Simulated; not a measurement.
# Simulated STM of Al(111)-(√3×√3)R30°-Gd surface alloy, part 3 of 3

What would an STM show on Al(111)-(√3×√3)R30°-Gd surface alloy at several biases?

Plane-wave DFT, PBE-D3(BJ), built-in PAW (the session's first sound run).

So far, work function, upper face (eV): step 2 (relaxing the slab) 2.63.

## (3) Images and spectra (continued)

Level of this step: plane-wave DFT, PBE-D3(BJ), built-in PAW; Tersoff-Hamann images.

Band density in the ca plane at fractional y = 0.667, with atoms of Al and Gd within 0.2 Å of it.

Values in units of 1e-2 Å⁻³, 7 rows by 16 columns, each cell a mean:
```
0.2 0.2 0.2 0.1 0.1 0.1 0.2 0.3 0.2 0.1 0.0 0.0 0.0 0.0 0.0 0.0
0.3 0.1 0.2 0.1 0.1 0.1 0.2 0.4 1.3 0.3 0.0 0.0 0.0 0.0 0.0 0.0
0.3 0.1 0.1 0.1 0.1 0.1 0.2 0.4 2.3 0.4 0.0 0.0 0.0 0.0 0.0 0.0
0.3 0.2 0.1 0.1 0.1 0.1 0.2 0.3 0.4 0.2 0.0 0.0 0.0 0.0 0.0 0.0
0.1 0.2 0.1 0.1 0.1 0.0 0.2 0.2 0.1 0.1 0.0 0.0 0.0 0.0 0.0 0.0
0.1 0.2 0.1 0.1 0.1 0.1 0.1 0.1 0.1 0.1 0.0 0.0 0.0 0.0 0.0 0.0
0.1 0.2 0.2 0.1 0.1 0.1 0.1 0.2 0.1 0.1 0.0 0.0 0.0 0.0 0.0 0.0
```
Columns run along c (16.0 Å, from fractional 0.30 to 0.93 of the cell), rows up along a (5.0 Å). Atoms in or near the plane, at fractional coordinates: Al at (0.33, 0.67), Al at (0.42, 0.00), Al at (0.51, 0.34), Gd at (0.63, 0.67).

Band density in the ca plane at fractional y = 0.667, with atoms of Al and Gd within 0.2 Å of it.

Ten steps, logarithmic in the rise over the least value, from '0' (0.00 Å⁻³) to '9' (0.15 Å⁻³), each cell a mean:
```
44444554323444444344555544322110000000000000
55444454434444444444555554322110000000000000
55444444444444444444556765321100000000000000
64333443333333444444579986421100000000000000
64323443333333445444579987421100000000000000
65444444344334445544567875421100000000000000
55544444444444444555555654322110000000000000
44444444444444323455555544322110000000000000
44444434444444222444444443322110000000000000
34444444444444433444444433322110000000000000
34444444444445544333333333321110000000000000
33444454334444544333444433322110000000000000
33344554223444443334444443322110000000000000
```
Columns run along c (16.0 Å, from fractional 0.30 to 0.93 of the cell), rows up along a (5.0 Å). Atoms in or near the plane, at fractional coordinates: Al at (0.33, 0.67), Al at (0.42, 0.00), Al at (0.51, 0.34), Gd at (0.63, 0.67).

By hand: a state at energy E under a flat barrier decays with κ = 0.512 √(barrier in eV) Å⁻¹. For the window at +0.05 V the mean barrier is 2.62 − (+0.03) = 2.60 eV, so κ = 0.83 Å⁻¹ for states at the zone centre; the fit gives 0.79 Å⁻¹. It is smaller, as where the barrier has not reached its full height so near the surface.

Over the biases and setpoints the corrugation runs from 0.0047 to 0.84 Å.

## (4) A changed input

A run with a changed input: it repeats the earlier run that gave the images with kpoints.mp_grid.grid from [18, 18, 1] to [4, 4, 1]; its output block differs too.

Contents of input.yaml:

```yaml
crystal:
  lattice:
    - [4.9602167291, 0.0, 0.0]
    - [2.4801083646, 4.2956736957, 0.0]
    - [0.0, 0.0, 25.5148057707]
  atoms:
    - { symbol: Al, position: [0.0, 0.0, 0.3331399062] }
    - { symbol: Al, position: [0.3333333333, 0.3333333333, 0.3331399062] }
    - { symbol: Al, position: [0.6666666667, 0.6666666667, 0.3331399062] }
    - { symbol: Al, position: [1.7e-09, 0.6666666667, 0.4247835037] }
    - { symbol: Al, position: [0.3333333317, 1.7e-09, 0.4247835037] }
    - { symbol: Al, position: [0.6666666667, 0.3333333317, 0.4247835037] }
    - { symbol: Al, position: [-0.0095043811, 0.3428377144, 0.5126417004] }
    - { symbol: Al, position: [0.3428377144, 0.6666666667, 0.5126417004] }
    - { symbol: Al, position: [0.6666666667, -0.0095043811, 0.5126417004] }
    - { symbol: Al, position: [0.0, 0.0, 0.5968354366] }
    - { symbol: Al, position: [0.3333333333, 0.3333333333, 0.5968354366] }
    - { symbol: Gd, position: [0.6666666667, 0.6666666667, 0.6264551697], spin: 7.0 }
magnetization:
  spin_polarized: true
kpoints:
  mp_grid: { grid: [4, 4, 1] }
hamiltonian:
  xc: pbe
  dispersion: d3bj
scf:
  occupations: { method: fermi_dirac, width: 0.05 }
  convergence: { dr2_threshold: 1.0e-09 }
  n_extra_bands: 25
efield:
  axis: 3
  dipole_correction: true
  ramp_position: 0.97
  ramp_width: 0.06
output:
  band_densities: [{ e_range: [-0.4, 0] }, { e_range: [0, 0.4] }]
  write_potential: true
  write_density: true
  volumetric_format: npy
```

Started as:

```sh
> dft run input.yaml --threads 4 --pin off --max-ram 6144MiB --backend cpu --events-out ev --progress --plain --runs-dir out
```

Numbers of over 12 decimals in the logs are rounded to 6 here.

The log of the run:

```text
[...]
Crystal: 12 atoms, lattice volume = 543.656 Å³
Basis set: ecut = 420 eV, 10603 PW (Γ)
Bands: 51, of which v1, the nominal top of the filled ones, is band 26 counted from 1 (25 counted from 0)
Symmetry: 6 space group operations
k-points: 4 of 16 (time reversal used)
[...]
Starting moments: Σ|m| = 7 μB on 1 of 12 sites
[...]
SCF iter   1: F=—  HF=-15249.204997 eV  |F-HF|=—  |Δ(HF+E_count)|=         —  Δρ=1.17e-2 (↑9.40e-3 ↓1.17e-2)  dr2=2.07e1  dr2_m=8.74e-2  M=6.904 μB ∫|m|=7.059 μB  β_m=1.00  ethr=3.10e-3  p=-0.000 e·Å  D=-4.98e-9 V/Å  ΔV_dip=0.00 eV  dr2_dipole=3.95e-1  V_vac-E_F(+/−)=6.65/6.65 eV  ⟨swp⟩=8.8  Hψ=2412  notcnv=0  defer=32
[...]
SCF iter  16: F=-15246.452650 eV  HF=-15246.452650 eV  |F-HF|=4.91e-11  |Δ(HF+E_count)|=  2.35e-10  Δρ=1.60e-7 (↑1.13e-7 ↓1.60e-7)  dr2=1.92e-10  dr2_m=7.52e-11  M=7.634 μB ∫|m|=7.731 μB  ethr=1.96e-12  p=0.154 e·Å  D=5.12e-2 V/Å  ΔV_dip=-1.31 eV  dr2_dipole=1.96e-11  V_vac-E_F(+/−)=2.60/3.90 eV  ⟨swp⟩=20.4  Hψ=2888  notcnv=0
SCF 1 converged in 16 iterations: F = -15246.452650 eV  dr2 = 1.92e-10
[...]
SCF converged after 16 iterations
Magnetization: 7.6345 μB (29.3172 up, 21.6828 down)
Absolute magnetization: 7.7335 μB (∫|ρ↑−ρ↓|, with the PAW one-centre terms)
[...]
Per-site moments (μB) at R_I (Å): [(0.0081837, 1.181310), (0.0081837, 1.181310), (0.031485, 1.181310), (0.013006, 1.143390), (0.013006, 1.143390), (0.013006, 1.143390), (0.00435893, 1.124290), (0.00435893, 1.124290), (0.00435893, 1.124290), (0.014485, 1.124290), (0.014485, 1.124290), (7.041873, 1.221752)]
Free energy (F): -15246.452650 eV
[...]
Internal energy: -15246.366876 eV  (E = F + TS)
E sigma→0 (E₀):  -15246.409763 eV
Entropy (-TS):   -0.085774 eV (-7.148 meV/atom)
Fermi energy:    1.458110 eV
Dipole field:    D = 0.051228 V/Å  (p = 0.153912 e·Å, saw-weighted, corrected)
Work function:   Φ+ = 2.5965 eV   Φ− = 3.9036 eV
[...]
--- Band table (eV; the first three rows and the last of 8) ---
  k-point 0 ↑: bands = [... 22 lower, -0.9845, -0.9845, -0.5055, -0.3756, -0.3756, -0.0008, 0.5255, 0.5255, ... 21 higher]
  k-point 1 ↑: bands = [... 22 lower, -1.2985, -0.5405, -0.4051, 0.5752, 0.6841, 0.7837, 1.2488, 1.4145, ... 21 higher]
  k-point 2 ↑: bands = [... 22 lower, -1.6838, -0.7098, -0.2368, -0.0911, 0.3484, 1.4710, 1.8247, 2.0872, ... 21 higher]
  k-point 3 ↓: bands = [... 22 lower, 1.6653, 1.8898, 1.9468, 1.9742, 1.9870, 2.0013, 2.0039, 2.1520, ... 21 higher]
--- Band densities, each state counted as filled ---
  window                                       electrons  max residual (eV)  cut levels
  e_range: [-0.4, 0]                 1.687500 + 1.250000             5.9e-6           0
  e_range: [0, 0.4]                  1.187500 + 2.000000             1.4e-5           0
```

Wall time 8.6 s (4 threads of Intel Xeon Platinum 8488C (Sapphire Rapids), shared host); peak memory 1.1 GiB; 30 s of CPU time.

| quantity | this run | earlier run | difference |
| --- | --- | --- | --- |
| work function, upper face (eV) | 2.597 | 2.621 | -0.024 |
| work function, lower face (eV) | 3.904 | 3.930 | -0.027 |
| dipole along the normal (e·Å) | 0.1539 | 0.1542 | -2.6e-4 |
| total moment (μB) | 7.634 | 7.313 | 0.32 |
| decay constant at -0.4 V (Å⁻¹) | 0.8134 | 0.7920 | 0.021 |
| corrugation at -0.4 V, setpoint from 2.5 Å (Å) | 0.1062 | 0.07801 | 0.028 |
| corrugation at -0.4 V, setpoint from 2.5 Å, polarised tip (Å) | 0.1200 | 0.06191 | 0.058 |
| decay constant at +0.4 V (Å⁻¹) | 0.7905 | 0.8207 | -0.030 |
| corrugation at +0.4 V, setpoint from 2.5 Å (Å) | 0.6437 | 0.4729 | 0.17 |

What moves beyond 0.01 in its unit (for the dipole 0.5 % and 5e-5 e·Å, for corrugations under 0.1 Å a tenth of their size): corrugation at +0.4 V, setpoint from 2.5 Å (+0.171 Å), total moment (+0.321 μB), corrugation at -0.4 V, setpoint from 2.5 Å, polarised tip (+0.0581 Å), corrugation at -0.4 V, setpoint from 2.5 Å (+0.0281 Å) and decay constant at +0.4 V (-0.0302 Å⁻¹), among others.

The change shows in the results, which are not taken further.

## (5) Varying the input

An input spoilt on purpose, to show how the run answers: it repeats the earlier run that gave the images with basis.ecutrho_ratio to 0, and scf.max_iter set to 60; its output block differs too.

input.yaml, as its differences from that of step 4:

```diff
@@ -21,3 +21,3 @@
 kpoints:
-  mp_grid: { grid: [4, 4, 1] }
+  mp_grid: { grid: [18, 18, 1] }
 hamiltonian:
@@ -29,2 +29,3 @@
   n_extra_bands: 25
+  max_iter: 60
 efield:
@@ -39 +40,3 @@
   volumetric_format: npy
+basis:
+  ecutrho_ratio: 0
```

The log of the run:

```text
Error: invalid value for `basis.ecutrho_ratio`: must be in [1, 1024]; got 0
```

Elapsed: 0.06 s, on 4 threads; peak memory 0.1 GiB.

The program refused the input before any cycle.

The program's message: “Error: invalid value for `basis.ecutrho_ratio`: must be in [1, 1024]; got 0”

The fault put into the input: a density cutoff under four times the waves'.

## (6) Outcome

* work function: 2.62 eV
* filled states, sample bias -0.05 V, setpoint the mean density at 2.5 Å: corrugation 0.84 Å, highest over Al
* filled states, sample bias -0.05 V, setpoint the mean density at 4 Å: corrugation 0.24 Å, highest over Al
* filled states, sample bias -0.4 V, setpoint the mean density at 2.5 Å: corrugation 0.078 Å, highest 1.4 Å off the nearest upper atom (Gd)
* filled states, sample bias -0.4 V, setpoint the mean density at 4 Å: corrugation 0.018 Å, highest 1.3 Å off the nearest upper atom (Al)
* filled states, sample bias -1.2 V, setpoint the mean density at 2.5 Å: corrugation 0.060 Å, highest 1.1 Å off the nearest upper atom (Gd)
* filled states, sample bias -1.2 V, setpoint the mean density at 4 Å: corrugation 0.0047 Å, too flat to name a site
* empty states, sample bias +0.05 V, setpoint the mean density at 2.5 Å: corrugation 0.15 Å, highest 1.6 Å off the nearest upper atom (Gd)
* empty states, sample bias +0.05 V, setpoint the mean density at 4 Å: corrugation 0.064 Å, highest over Al
* empty states, sample bias +0.4 V, setpoint the mean density at 2.5 Å: corrugation 0.47 Å, highest over Al
* empty states, sample bias +0.4 V, setpoint the mean density at 4 Å: corrugation 0.30 Å, highest over Al
* empty states, sample bias +1.2 V, setpoint the mean density at 2.5 Å: corrugation 0.62 Å, highest over Gd
* empty states, sample bias +1.2 V, setpoint the mean density at 4 Å: corrugation 0.21 Å, highest over Gd

**Reading.** The bright spots lie over Al or, by bias and height, over a site between the upper atoms in the filled states and over a site between the upper atoms or, by bias and height, over Al or, by bias and height, over Gd in the empty states, with corrugations from 0.0047 to 0.84 Å. Between 3 and 5 Å the density falls as exp(−2κz) with κ from 0.64 to 0.83 Å⁻¹, so the current drops by a factor of 3.6 to 5.2 per ångström. A spin-polarised tip changes the corrugation; over all biases run the largest change is from 0.62 to 0.70 Å. Windows of 0.1 eV or less hold few states of the mesh, so their images are sensitive to sampling. The Tersoff-Hamann model takes an s-wave tip and leaves out forces between tip and sample. Images nearer than 3 Å are at the edge of what it can describe. The in-plane cell was held at the value typed in, not relaxed. The magnetic order is the one reached from the typed start; other orders were not compared. Spin-orbit coupling is left out, which matters for the bands of elements this heavy.

[Logs are printed without paths, hosts, clocks, repeated set-up lines and the standing remarks that a program may print on its own settings, such as how far it seeks lower states.]

[Hosts, paths, dates, database ids (printed as entryN), source tags and the programs' standing remarks are cut or masked in the printed files.]
